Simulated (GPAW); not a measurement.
# Calculated records

**V2NO2 MXene monolayer: simulated STM images**

The cell holds 5 atoms: 2 O, 2 V and 1 N. Its edges and angles: a = 2.875 Å, b = 2.875 Å, c = 20.398 Å, α = 90.0°, β = 90.0°, γ = 120.0°. Vacuum lies along c.

```xyz
5
Lattice="2.8747 0.0000 0.0000 -1.4373 2.4896 0.0000 0.0000 0.0000 20.3983" Properties=species:S:1:pos:R:3
O     0.0000    1.6597    8.0000
V     1.4373    0.8298    9.0142
N     0.0000    0.0000   10.1992
V     0.0000    1.6597   11.3841
O     1.4373    0.8298   12.3983
```

- method: GPAW, PAW setups; slab in vacuum (and 1 further level or step)
- program: GPAW 26.7.0
- settings of one run: mode pw, cutoff 500 eV, PBE, k mesh (12, 12), fermi-dirac smearing, smearing width 0.05 eV, nbands 160, dipole on, probe 5.8 Å, height 4 Å, vac 8 Å, STM (-1.5, 2) V, collinear spin, starting moments 0 2 0 2 0 μB
- cost: 3 runs, 77 min in all on 1 thread of Arm Neoverse N1, shared host (the runs of this entry)
- notes: The images are of Tersoff-Hamann type: an s-wave tip, no tip-sample forces, heights closer than in a microscope. One magnetic start was tried; another order may lie lower. The layer’s cell and atoms come from the relaxation; spin-orbit coupling and temperature are left out.
- work function, both faces: 6.33 eV
- dipole along the normal: 3.4e-5 e Å, near the numerical noise
- corrugation at -1.5 V: 0.406 Å as printed, 0.061 Å or less without short-wave noise
- corrugation at 2 V: 0.145 Å as printed, 0.083 Å or less without short-wave noise

At -1.5 V and 2 V GPAW's map carries short-wave noise, which can't be real at this height: without waves under 1.5 Å it spans 0.061 Å against 0.41 Å printed and 0.083 Å against 0.15 Å printed. The reading below uses the filtered value, which may still be too high. The corrugation at constant current is largest at 2 V, where the tip height varies by 0.083 Å over the cell. Negative sample bias images filled states, positive bias empty ones.

[Logs are printed without paths, hosts, clocks, repeated set-up lines and the standing remarks that a program may print on its own settings, such as how far it seeks lower states.]

[Hosts, paths, dates, database ids (printed as entryN), source tags and the programs' standing remarks are cut or masked in the printed files.]
